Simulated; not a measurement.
## BiP (model cell, started as rocksalt type), mode at Γ of 162.4i cm⁻¹, pattern of space group no. 107: energy from the parent against largest atomic shift, fitted and tested on a withheld row

System: BiP (model cell, started as rocksalt type), mode at Γ of 162.4i cm⁻¹, pattern of space group no. 107, 1 Bi and 1 P in the cell. Cell as run: a = 4.078, b = 4.078, c = 4.078 Å, angles 60.0, 60.0, 60.0°, 2 atoms. From the study “BiP (model cell, started as rocksalt type): a soft mode frozen in”.

Method: DFT PBEsol, scalar-relativistic, plane waves, norm-conserving pseudopotentials. Settings shared by all rows: cutoff 897.976 eV. Each path keeps the symmetry of its pattern, so a lower phase may lie along a pattern not tried. Spin-orbit coupling is left out, which can matter for the heavy elements here. A phonon run warned that its eigensolver left some bands unconverged in a pass. The starting cell was built on a prototype and not taken from a measurement, so the phase need not exist.

Results; the value marked ? is withheld:

```
largest atomic shift (Å)  energy from the parent (meV/atom)
                       0                               0.00
                    0.04                              -1.33
                    0.08                              -4.71
                    0.14                                  ?
                    0.22                              -9.39
                    0.32                              22.70
```

**Question.** What energy from the parent should the row at largest atomic shift = 0.14 Å hold? Fit a suitable law to the other rows.

**Law.** Measured from the parent, where it is zero, the energy is expanded in even powers of the amplitude, as for a mode whose two signs are alike. In symbols, E = c2 u² + c4 u⁴ + c6 u⁶, with energy from the parent in meV/atom.

**Fit.** Least squares on 4 rows gives c2 = -837.069, c4 = 15928 and c6 = -54576.5.

```csv
largest atomic shift (Å),computed,fit,computed − fit
0.04,-1.33,-1.299,-0.031
0.08,-4.71,-4.719,0.009
0.22,-9.39,-9.390,0.000
0.32,22.70,22.700,0.000
```

The quadratic term is negative, so the parent is unstable along this mode; the fit's minimum lies at u = 0.177 Å, 12.3 meV/atom down.

**Prediction.** At largest atomic shift = 0.14 Å the law predicts -10.699 meV/atom. The computed value is -10.17 meV/atom, 0.529 above the prediction (4.9 % of it). The row lies between fitted rows, so this is an interpolation.

So the prediction fails: the law follows the fitted rows but not this one.

Wall times in the study that this comes from, which may hold more runs than are used here (PBEsol, BiP, 2 atoms, cutoff 898 eV), all on 4 threads of Intel Xeon Platinum 8375C at 2.90GHz (Ice Lake), shared host:

| run | k-mesh | q-mesh | runs | wall time |
| --- | --- | --- | --- | --- |
| SCF | 6×6×6 | – | 1 | 1.8 s |
| cell relaxation | 12×12×12 | – | 3 | 3.3 to 9.4 s each |
| DFPT phonons | 12×12×12 | – | 1 | 16 s |
| DFPT phonons | 12×12×12 | 4×4×4 | 1 | 11 min |
| SCF | 12×12×12 | – | 7 | 2.7 to 13 s each |

[Logs are printed without paths, hosts, clocks, repeated set-up lines and the standing remarks that a program may print on its own settings, such as how far it seeks lower states.]

[Hosts, paths, dates, database ids (printed as entryN), source tags and the programs' standing remarks are cut or masked in the printed files.]
